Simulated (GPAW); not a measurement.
Computed results, one entry a study.

```xyz
16
Lattice="9.000 0.000 0.000 0.000 9.000 0.000 0.000 0.000 39.387" Properties=species:S:1:pos:R:3 subject="Ballistic transport through an Al chain with two Li atoms in line, from relaxation to T(E)" method="GPAW LCAO, PAW setups; Landauer transmission from Green's functions with principal layers (ASE), zero bias (and 2 further levels or steps)" program="GPAW 26.7.0" settings_of_one_run="DZP basis, PBE, grid spacing 0.2 Å, smearing width 0.1 eV, energies (-2, 2, 0.025) eV, broadening 0.0001 eV, 1×1×2 SCF mesh, 12 k-points along the leads, period 9.6 Å, temperature 300 K, bias (0.1, 0.2, 0.5, 1, 1.5, 2) V" cost="7 runs, 22 min in all on 1 thread of Arm Neoverse N1, shared host (the runs of this entry)" notes="The leads kept an estimated spacing and the cell its length, so the junction may be under some tension or compression. The geometry comes from the orbital basis, which tends to overbind, and kept the symmetry of the start, so a structure of lower symmetry may lie lower. The currents use the zero-bias T(E) throughout, which holds only while the bias is small against the distance to the nearest feature." conductance="0.00107 G₀" transmission_at_the_fermi_level_mean_of_the_spins="0.00109" thermopower="-20.2 μV/K" open_channels_of_the_lead_there="2"
Al    4.500    4.500    1.200
Al    4.500    4.500    3.600
Al    4.500    4.500    6.000
Al    4.500    4.500    8.400
Al    4.500    4.500   10.800
Al    4.500    4.500   13.200
Al    4.500    4.500   15.676
Li    4.500    4.500   18.284
Li    4.500    4.500   21.102
Al    4.500    4.500   23.710
Al    4.500    4.500   26.187
Al    4.500    4.500   28.587
Al    4.500    4.500   30.987
Al    4.500    4.500   33.387
Al    4.500    4.500   35.787
Al    4.500    4.500   38.187
```

[Logs are printed without paths, hosts, clocks, repeated set-up lines and the standing remarks that a program may print on its own settings, such as how far it seeks lower states.]

[Hosts, paths, dates, database ids (printed as entryN), source tags and the programs' standing remarks are cut or masked in the printed files.]
